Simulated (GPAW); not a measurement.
# How thick a slab does the inner potential of Si need?

Question: V₀ needs a vacuum level, so it comes from a slab, whose two surfaces leave a term that should fall as 1/t. What is the thick-slab limit for Si, normal [001], a = 5.470 Å?

Unrelaxed slabs, PBE, 500 eV, 3×3×1 k-points, Fermi–Dirac width 0.02 eV, 6 Å of vacuum on each side. All densities: GPAW, PBE, all-electron density rebuilt from PAW, static atoms, no spin–orbit coupling; “free” means superposed spherical PBE atoms. Free atoms give 13.51 V at any thickness. Times are on shared hosts.

| atoms | t (Å) | x = 10 Å/t | V₀ (V) | time |
| --- | --- | --- | --- | --- |
| 8 | 5.47 | 1.8282 | 12.479 | 31 s on 4 cores |
| 16 | 10.94 | 0.9141 | 12.410 | 51 s on 4 cores |
| 32 | 21.88 | 0.4570 | 12.574 | 4.1 min on 4 cores |

**Problem.** Fit V₀ against x, predict the slab of 16.41 Å and give the limit x → 0.

Least squares by hand for V₀ = A + B·x, n = 3: Σx = 3.19930, Σy = 37.4630, Σx² = 4.386743, Σxy = 39.9044. B = (nΣxy − ΣxΣy)/(nΣx² − (Σx)²) = -0.0486, A = (Σy − BΣx)/n = 12.5395. Residuals: +0.028, -0.085, +0.057 V.

At x = 0.6094 the line gives 12.510 V.

The withheld run gives 12.499 V: the line misses by +0.011 V, on a range of 0.164 V across the series. Its full row: atoms 24, t (Å) 16.41, x = 10 Å/t 0.6094, V₀ (V) 12.499, time 2.2 min on 4 cores.

The limit is A = 12.54 V, -7 % from free atoms. The thinnest slab is 0.06 V from it and the thickest 0.03 V. The points scatter about the line by up to 0.09 V on a range of 0.16 V, so a 1/t law describes them poorly (they aren't monotonic in t), and the limit is uncertain by at least that much; the two thickest slabs differ by 0.08 V. The limit still holds the dipole of these unrelaxed faces.

Measured cost of this study's runs, whether or not they are used above (GPAW, PBE, Si), on shared hosts:

| run | atoms | k-mesh | cutoff | hardware | runs | wall time |
| --- | --- | --- | --- | --- | --- | --- |
| SCF and density | 2 | 7×7×7 | 600 eV | 4 MPI ranks of Arm Neoverse N1 | 1 | 8.3 s |
| slab of the crystal | – | 3×3×1 | 500 eV | 4 MPI ranks of Arm Neoverse N1 | 1 | 31 s |
| slab of the crystal | – | 3×3×1 | 500 eV | 4 MPI ranks of Arm Neoverse V2 | 2 | 51 s to 2.2 min each |
| slab of the crystal | – | 3×3×1 | 500 eV | 4 MPI ranks of AMD EPYC 7R13 (Zen 3) | 1 | 4.1 min |
